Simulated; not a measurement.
# Thickness series of a Pt/BeO/Rh junction

Wanted: T(E), the conductance and its decay constant for Pt/BeO/Rh. The lower electrode is Pt fcc(111), the upper one Rh fcc(111); the barrier is BeO wurtzite(0001) (whole bilayers). In the first transport cell, after relaxation, the nearest pair of electrode and barrier is Pt–O at 2.21 Å, along the normal, at the lower face and Rh–Be at 2.49 Å, along the normal, at the upper one. All share a net of side 2.807 Å, which strains the lower electrode by +0.0 %, the upper one by +3.6 % and the barrier by +3.6 %, against typed lattice constants near PBE's. The first steps treat the bulk electrodes alone.

Main program and level: unnamed code; PBE DFT, plane waves, PAW files, in the first sound run; inputs show where later runs differ.

This is a report of a sequence of runs, with most program output left out.

**1. The starting structure**

The structure is cubic, space group Fm-3m (No. 225). Conventional cell: a = 3.970 Å, b = 3.970 Å, c = 3.970 Å, α = 90.00°, β = 90.00°, γ = 90.00°. Nearest to Pt lie 12 Pt at 2.81 Å.

**2. Layer spacing of the electrode, electrode Pt fcc(111)**

The electrode is held to the junction's net and relaxed along the normal; its spacing is used for the ideal lead layers.

Input file input.yaml:

```yaml
crystal:
  lattice:
    - [2.807, 0.0, 0.0]
    - [-1.4035, 2.4309333084, 0.0]
    - [0.0, 0.0, 6.8766085047]
  atoms:
    - { symbol: Pt, position: [0.0, 0.0, 0.0] }
    - { symbol: Pt, position: [0.3333333333, 0.6666666667, 0.3333333333] }
    - { symbol: Pt, position: [0.6666666667, 0.3333333333, 0.6666666667] }
kpoints:
  mp_grid: { grid: [18, 18, 5] }
scf:
  occupations: { method: fermi_dirac, width: 0.1 }
  max_iter: 150
hamiltonian:
  xc: pbe
relax:
  f_tol: 0.01
  max_steps: 40
  cell: { fix: [a, b, angles] }
```

Run with:

```
> dft run input.yaml --threads 4 --pin off --max-ram 10240MiB --backend cpu --events-out ev --progress --plain --runs-dir out
```

The job ended after 8 s (4 threads of Arm Neoverse V2, shared host; peak memory 0.47 GiB).

Little changed from the start: no atom moved by 0.005 Å and no cell edge by 0.1 %.

Numbers from this step:

* free energy: -37569.1343 eV
* Fermi energy: 22.27 eV
* pressure: 0.1774 GPa

**3. Layer spacing of the electrode, electrode Rh fcc(111)**

System of this step: Rh. The structure is trigonal, space group R-3m (No. 166). Conventional cell: a = 2.807 Å, b = 2.807 Å, c = 6.464 Å, α = 90.00°, β = 90.00°, γ = 120.00°. Nearest to Rh lie 12 Rh at 2.70 to 2.81 Å.

input.yaml, the sections that differ from step 2:

```yaml
crystal:
  lattice:
    - [2.807, 0.0, 0.0]
    - [-1.4035, 2.4309333084, 0.0]
    - [0.0, 0.0, 6.4643804125]
  atoms:
    - { symbol: Rh, position: [0.0, 0.0, 0.0] }
    - { symbol: Rh, position: [0.3333333333, 0.6666666667, 0.3333333333] }
    - { symbol: Rh, position: [0.6666666667, 0.3333333333, 0.6666666667] }
# kpoints, scf, hamiltonian, relax: as in step 2
```

Run time: 9.6 s. Hardware: 4 threads; peak memory 0.46 GiB.

The steps of the relaxation:

```
step  energy less that of the first step (eV)  largest force component (eV/Å)  pressure (GPa)  volume (Å³)
   1                                   0.0000                          0.0000           -8.83        44.11
   2                                  -0.0014                          0.0000          -11.74        44.67
   3                                  -0.0033                          0.0000          -10.60        44.45
   4                                  -0.0033                          0.0000          -10.56        44.44
  5*                                  -0.0036                          0.0000          -10.56        44.44
```

Relaxation steps marked * repeat the geometry before them on a plane-wave basis chosen anew for their cell, so energy and pressure can jump there.

The run keeps the 36 symmetry operations that it works with, so distortions that break them were not tested.

```csv
"conventional cell, symmetrised",before,after,change
a (Å),2.807,2.807,-0.0 %
b (Å),2.807,2.807,-0.0 %
c (Å),6.464,6.512,+0.7 %
volume (Å³/atom),14.70,14.81,+0.7 %
```

The relaxed structure:

```cif
data_structure
_symmetry_space_group_name_H-M 'P 1'
_symmetry_Int_Tables_number 1
_cell_length_a 2.8070
_cell_length_b 2.8070
_cell_length_c 6.5125
_cell_angle_alpha 90.000
_cell_angle_beta 90.000
_cell_angle_gamma 120.000
_cell_volume 44.44
loop_
_atom_site_label
_atom_site_type_symbol
_atom_site_fract_x
_atom_site_fract_y
_atom_site_fract_z
_atom_site_occupancy
Rh1 Rh 0.00000 0.00000 0.00000 1
Rh2 Rh 0.33333 0.66667 0.33333 1
Rh3 Rh 0.66667 0.33333 0.66667 1
```

This step gave:

| Quantity | Value |
| --- | --- |
| free energy | -19208.5680 eV |
| Fermi energy | 20.32 eV |
| pressure | -10.56 GPa |

The cell grew by 0.7 % in volume.

**4. Relaxing the interfaces**

System of this step: Pt/BeO/Rh. The cell holds 16 atoms: 4 Pt, 4 O, 4 Be and 4 Rh. Its edges and angles: a = 2.807 Å, b = 2.807 Å, c = 40.803 Å, α = 90.0°, β = 90.0°, γ = 120.0°. Vacuum lies along c.

The starting distances are typed guesses, too rough for a quantity that is exponential in distance. A short slab in vacuum serves: only the barrier and the layers next to it are taken over, and later cells can add or drop layers in the barrier's middle. The dipole correction removes the field that unlike faces would set up across the vacuum.

Input file input.yaml:

```yaml
crystal:
  lattice:
    - [2.807, 0.0, 0.0]
    - [-1.4035, 2.4309333084, 0.0]
    - [0.0, 0.0, 40.8032636478]
  atoms:
    - { symbol: Pt, position: [0.0, 0.0, 0.196062748] }
    - { symbol: Pt, position: [0.33333333, 0.66666667, 0.2522396964] }
    - { symbol: Pt, position: [0.66666667, 0.33333333, 0.3084166448] }
    - { symbol: Pt, position: [0.0, 0.0, 0.3645935931] }
    - { symbol: O, position: [0.0, 0.0, 0.4153248292] }
    - { symbol: Be, position: [0.33333333, 0.66666667, 0.4282561488] }
    - { symbol: O, position: [0.33333333, 0.66666667, 0.4678911692] }
    - { symbol: Be, position: [0.0, 0.0, 0.4808224888] }
    - { symbol: O, position: [0.0, 0.0, 0.5204575091] }
    - { symbol: Be, position: [0.33333333, 0.66666667, 0.5333888288] }
    - { symbol: O, position: [0.33333333, 0.66666667, 0.5730238491] }
    - { symbol: Be, position: [0.0, 0.0, 0.5859551687] }
    - { symbol: Rh, position: [0.0, 0.0, 0.6455092284] }
    - { symbol: Rh, position: [0.33333333, 0.66666667, 0.6983185696] }
    - { symbol: Rh, position: [0.66666667, 0.33333333, 0.7511279108] }
    - { symbol: Rh, position: [0.0, 0.0, 0.803937252] }
kpoints:
  mp_grid: { grid: [12, 12, 1] }
scf:
  occupations: { method: fermi_dirac, width: 0.1 }
  max_iter: 150
hamiltonian:
  xc: pbe
efield:
  axis: 3
  dipole_correction: true
relax:
  f_tol: 0.04
  max_steps: 60
output:
  forces: true
```

Elapsed: 60 s, on 4 threads; peak memory 1.1 GiB; 3.9 min of CPU time.

This run has no spin polarisation, although Rh can carry a moment.

Step by step:

| step | energy less that of the first step (eV) | largest force component (eV/Å) |
| --- | --- | --- |
| 1 | 0.0000 | 1.4846 |
| 2 | -0.0687 | 0.6148 |
| 3 | -0.1133 | 0.3088 |
| 4 | -0.1258 | 0.3113 |
| 5 | -0.1339 | 0.0508 |
| 6 | -0.1341 | 0.0317 |

The run keeps the 6 symmetry operations that it works with, so distortions that break them were not tested.

The atoms that moved most (Å):

```
atom     dx     dy      dz  length
 Pt1  0.000  0.000  -0.110   0.110
 Pt3  0.000  0.000  -0.104   0.104
 Pt4  0.000  0.000  -0.098   0.098
 Pt2  0.000  0.000  -0.087   0.087
 O11  0.000  0.000   0.082   0.082
Rh13  0.000  0.000   0.079   0.079
Rh14  0.000  0.000   0.075   0.075
Rh15  0.000  0.000   0.067   0.067
```

This step gave:

| Quantity | Value |
| --- | --- |
| free energy | -78352.5006 eV |
| Fermi energy | 9.146 eV |
| work function, upper face | 5.085 eV |
| work function, lower face | 5.725 eV |
| dipole moment | 0.02411 e·Å |
| dipole field | 0.01567 V/Å |

The largest force component on a free atom ends at 0.032 eV/Å. The work functions of the outer faces are 5.72 and 5.09 eV.

**5. Transmission over a wide range of energy**

This step: PBE DFT, plane waves, PAW files; ballistic transmission by layer matching between semi-infinite leads.

System of this step: Pt/BeO/Rh. The cell holds 24 atoms: 8 Pt, 4 O, 4 Be and 8 Rh. Its edges and angles: a = 2.807 Å, b = 2.807 Å, c = 56.880 Å, α = 90.0°, β = 90.0°, γ = 120.0°. Regions: left electrode, 8 atoms (8 Pt); barrier, 8 atoms (4 O and 4 Be); right electrode, 8 atoms (8 Rh). Vacuum lies along c.

The relaxed core is set between ideal electrode layers (this cell holds 8 atomic planes between the electrodes; where that differs from the relaxed slab, whole periods were copied in or cut out without a new relaxation), which the solver continues as semi-infinite leads. A wide energy window on a coarse mesh (18×18) shows where the Fermi level lies against the barrier's bands; the projected density of states shows how far the metals' states reach in.

Input file input.yaml:

```yaml
crystal:
  lattice:
    - [2.807, 0.0, 0.0]
    - [-1.4035, 2.4309333084, 0.0]
    - [0.0, 0.0, 56.8796862853]
  atoms:
    - { symbol: Pt, position: [0.66666667, 0.33333333, 0.1230667828] }
    - { symbol: Pt, position: [0.0, 0.0, 0.1634034617] }
    - { symbol: Pt, position: [0.33333333, 0.66666667, 0.2037401405] }
    - { symbol: Pt, position: [0.66666667, 0.33333333, 0.2440768194] }
    - { symbol: Pt, position: [0.0, 0.0, 0.2844134982] }
    - { symbol: Pt, position: [0.33333333, 0.66666667, 0.3247501771] }
    - { symbol: Pt, position: [0.66666667, 0.33333333, 0.3650868559] }
    - { symbol: Pt, position: [0.0, 0.0, 0.4054918671] }
    - { symbol: O, position: [0.0, 0.0, 0.4443593926] }
    - { symbol: Be, position: [0.33333333, 0.66666667, 0.4518846834] }
    - { symbol: O, position: [0.33333333, 0.66666667, 0.4817934029] }
    - { symbol: Be, position: [0.0, 0.0, 0.4901998709] }
    - { symbol: O, position: [0.0, 0.0, 0.5199256317] }
    - { symbol: Be, position: [0.33333333, 0.66666667, 0.5283383542] }
    - { symbol: O, position: [0.33333333, 0.66666667, 0.5581808012] }
    - { symbol: Be, position: [0.0, 0.0, 0.5664208577] }
    - { symbol: Rh, position: [0.0, 0.0, 0.6101338283] }
    - { symbol: Rh, position: [0.33333333, 0.66666667, 0.6479411218] }
    - { symbol: Rh, position: [0.66666667, 0.33333333, 0.686106471] }
    - { symbol: Rh, position: [0.0, 0.0, 0.7242718202] }
    - { symbol: Rh, position: [0.33333333, 0.66666667, 0.7624371695] }
    - { symbol: Rh, position: [0.66666667, 0.33333333, 0.8006025187] }
    - { symbol: Rh, position: [0.0, 0.0, 0.8387678679] }
    - { symbol: Rh, position: [0.33333333, 0.66666667, 0.8769332172] }
kpoints:
  mp_grid: { grid: [12, 12, 1] }
scf:
  occupations: { method: fermi_dirac, width: 0.1 }
  max_iter: 150
hamiltonian:
  xc: pbe
output:
  transmission:
    kmesh: [18, 18]
    e_range: [-2, 3]
    de: 0.1
    leads: [[3, 4], [20, 21]]
  dos: { projected: true, e_range: [-6, 5], de: 0.05 }
  write_potential: true
  write_density: true
  volumetric_format: npy
  elf: true
```

Wall time 1.8 min (4 threads); peak memory 2.5 GiB.

This step gave:

```yaml
free_energy: -154056.0934 eV
fermi_energy: 13.44 eV
level_to_which_the_leads_are_filled: 0 eV from the Fermi level
transmission_at_the_fermi_level_a_spin_zone_mean: 3.03e-4
channels_of_the_lower_lead: 1.830
channels_of_the_upper_lead: 1.833
potential_step_in_the_lower_lead: 9.3 meV
potential_step_in_the_upper_lead: 14.6 meV
```

One spin. Transmission, zone mean against energy, zero at the Fermi level:

energy (eV), transmission, zone mean and a bar:
```
    -2.00    0.00190 ##############################
    -1.80    0.00104 ################
    -1.50    0.00059 #########
    -1.30    0.00039 #####
    -1.00    0.00036 #####
    -0.90    0.00042 ######
    -0.80    0.00033 ####
    -0.60    0.00032 ####
    -0.30    0.00046 #######
    -0.10    0.00026 ###
     0.00    0.00030 ####
     0.10    0.00015 #
     0.40    0.00014 #
     0.60    0.00008 
     0.90    0.00007 
     1.10    0.00007 
     1.30    0.00007 
     1.60    0.00006 
     1.80    0.00007 
     2.00    0.00008 
     2.30    0.00013 #
     2.50    0.00008 
     2.80    0.00011 #
     3.00    0.00027 ###
```

One spin. Table of open channels, zone mean by energy, zero at the Fermi level:

```
energy (eV)  lower lead  upper lead
      -2.00        1.85        1.70
      -1.90        1.85        1.77
      -1.70        1.77        1.62
      -1.60        1.67        1.68
      -1.50        1.70        1.77
      -1.30        1.59        1.88
      -1.20        1.61        1.83
      -1.10        1.67        1.94
      -0.90        1.69        1.84
      -0.80        1.52        1.83
      -0.60        1.69        1.74
      -0.50        1.83        1.76
      -0.40        1.80        1.76
      -0.20        2.08        1.76
      -0.10        1.91        1.70
       0.00        1.83        1.83
       0.20        1.14        2.06
       0.30        1.01        2.26
       0.40        0.75        2.10
       0.60       0.620        1.74
       0.70       0.657        1.27
       0.80       0.694        1.23
       1.00       0.713       0.605
       1.10       0.713       0.586
       1.20       0.713       0.623
       1.40       0.731       0.657
       1.50       0.731       0.694
       1.60       0.769       0.731
       1.80       0.806       0.713
       1.90       0.815        0.75
       2.10       0.833        0.75
       2.20       0.833       0.731
       2.30       0.833       0.769
       2.50       0.833       0.824
       2.60       0.889       0.824
       2.70       0.889       0.824
       2.90       0.852       0.824
       3.00       0.833       0.806
```

Transmission over k1 and k2. At 0.0000 eV from the Fermi level.

Ten even steps from '_' (0.00 × 1e-3) to '@' (8.84 × 1e-3):
```
____________________________________
____________________________________
____________________________________
____________________________________
____________________________________
____________________________________
____________________________________
________________@@@@________________
________________@@__@@______________
__________________@@@@______________
____________________________________
____________________________________
____________________________________
____________________________________
____________________________________
____________________________________
____________________________________
____________________________________
```
Columns: k1 (b1) from -0.5 to 0.444; rows upwards: k2 (b2) from -0.5 to 0.444.

Open channels of the lower lead over k1 and k2. At 0.0000 eV from the Fermi level.

Ten even steps from '_' (0.00) to '@' (3.00):
```
**@@--**@@@@@@**--@@**------@@------
**--@@@@@@@@@@@@@@@@--**--**----**--
****@@****------****@@****----__----
**@@@@******----******@@@@**@@----@@
**@@@@--****------****--@@@@**--**--
**@@@@------**----**------@@@@**----
****@@--------**--**--------@@****--
**--@@****------****------****@@--**
--@@@@**************************@@@@
****--@@****------****------****@@--
**--****@@--------**--**--------@@**
**----**@@@@------**----**------@@@@
**--**--**@@@@--****------****--@@@@
**@@----@@**@@@@******----******@@@@
**----__----****@@****------****@@**
**--**----**--**--@@@@@@@@@@@@@@@@--
**------@@------**@@--**@@@@@@**--@@
--****************--****************
```
Columns: k1 (b1) from -0.5 to 0.444; rows upwards: k2 (b2) from -0.5 to 0.444.

Open channels of the upper lead over k1 and k2. At 0.0000 eV from the Fermi level.

Ten even steps from '_' (1.00) to '@' (3.00):
```
++@@++++______++++@@++______________
++++@@@@++++++++@@@@++++__++____++__
__++@@@@++++__++++@@@@++______@@____
____++++++++++++++++++++____________
____++++++++++++++++++++++______++__
____++__++++++++++++++++__++________
++++++++++++++++++++++++++++++++++__
++++@@++++++++++@@@@++++++++++@@++++
@@@@@@@@++++++++@@@@@@++++++++@@@@@@
++++++@@++++++++++@@@@++++++++++@@++
++__++++++++++++++++++++++++++++++++
__________++__++++++++++++++++__++__
____++______++++++++++++++++++++++__
______________++++++++++++++++++++__
______@@______++@@@@++++__++++@@@@++
++__++____++__++++@@@@++++++++@@@@++
++______________++@@++++______++++@@
@@++++________++++@@++++________++++
```
Columns: k1 (b1) from -0.5 to 0.444; rows upwards: k2 (b2) from -0.5 to 0.444.

Projected DOS an atom over height of the atomic layer and energy from the Fermi level. Layers: Pt Pt Pt Pt Pt Pt Pt Pt BeO O Be O Be O Be Rh Rh Rh Rh Rh Rh Rh Rh; projections on atoms miss part of the total, and the computed bands can run out at the top of the range; a column is the mean of 2 neighbouring layers, the last of those left over.

Ten even steps from '0' (0.00 states/eV) to '9' (2.64 states/eV), each cell a mean:
```
000000000000
000000000000
000000000000
000000000000
000000000000
000000000000
000000000001
000000001111
100000013332
333400037788
766600035557
644500035558
644500035557
555500045559
544400056769
744600027775
788720025554
566642025455
465544226665
344432218782
544532303430
355521200000
```
Columns: height of the atomic layer (Å) from 8.15 to 49.9 (not evenly spaced); rows upwards: energy from the Fermi level (eV) from -6 to 5.05.

ELF in the ca plane at fractional y = 0.000, with atoms of Pt and O and Be and Rh within 0.2 Å of it. It is the smooth field of the valence electrons, not physical close to the nuclei.

Ten even steps from '0' (0.00) to '9' (0.83), each cell a mean:
```
22222111222333688634977961010028977951010015
22333222332333566522799841245215899830245323
23443323344322334321367521478521467511578621
23554333455322233310012112688620012112688621
23444333344322233321134312588620234212588621
23333222333233455422589731367413689721367422
22222212222333677633899951122027989950122114
22222111222323688624955861000039955961000016
```
Columns run along c (16.0 Å, from fractional 0.31 to 0.59 of the cell), rows up along a (2.8 Å). Atoms in or near the plane, at fractional coordinates: Pt at (0.41, 0.00), O at (0.44, 0.00), Be at (0.49, 0.00), O at (0.52, 0.00), Be at (0.57, 0.00).

Valence density in the ca plane at fractional y = 0.000, with atoms of Pt and O and Be and Rh within 0.2 Å of it. It is the smooth field of the valence electrons, not physical close to the nuclei.

Ten steps, logarithmic in the rise over the least value, from '0' (0 e/Å³) to '9' (11 e/Å³), each cell a mean:
```
22222111222225899853688631011024688630011011
22333212333224688632456420122212466420122111
23454323454322344321133211233211233211233210
24565323565321222210011101233210011101233210
23554323455322233210122111233210122111233210
23443222344223566521344311122211344310122210
22222111222224799743577520011113577520011111
22221101122225899854688731010024798630000011
```
Columns run along c (16.0 Å, from fractional 0.31 to 0.59 of the cell), rows up along a (2.8 Å). Atoms in or near the plane, at fractional coordinates: Pt at (0.41, 0.00), O at (0.44, 0.00), Be at (0.49, 0.00), O at (0.52, 0.00), Be at (0.57, 0.00).

Electrostatic potential energy in the ca plane at fractional y = 0.000, with atoms of Pt and O and Be and Rh within 0.2 Å of it. With pseudopotentials it is smooth inside the atoms' cores, unlike the true potential.

Ten even steps from '0' (-43 eV) to '9' (16 eV), each cell a mean:
```
99999999999996000069622599973258512699963258
99889999988998411489966899987689866899987679
98767999767899877899999999999999999899999999
98546898645899999999998899999999998899999999
98656898656899988999999899999999998899999999
99878999878998644699988999998889988999998889
99999999999997200279743799985468734799974468
99999999999995000058510499962147401599962048
```
Columns run along c (16.0 Å, from fractional 0.31 to 0.59 of the cell; values clipped at the 3rd and 97th percentile), rows up along a (2.8 Å). Atoms in or near the plane, at fractional coordinates: Pt at (0.41, 0.00), O at (0.44, 0.00), Be at (0.49, 0.00), O at (0.52, 0.00), Be at (0.57, 0.00).

At the Fermi level the transmission is 3.0e-4, as a zone mean for one spin on this coarse mesh. At the Fermi level the layers of this cell's barrier hold from 1.3e-4 to 0.070 states an eV and atom. In the worse lead the potential repeats within 15 meV, which the program lets pass.

(Part 1 of 3 ends here.)

[Logs are printed without paths, hosts, clocks, repeated set-up lines and the standing remarks that a program may print on its own settings, such as how far it seeks lower states.]

[Hosts, paths, dates, database ids (printed as entryN), source tags and the programs' standing remarks are cut or masked in the printed files.]
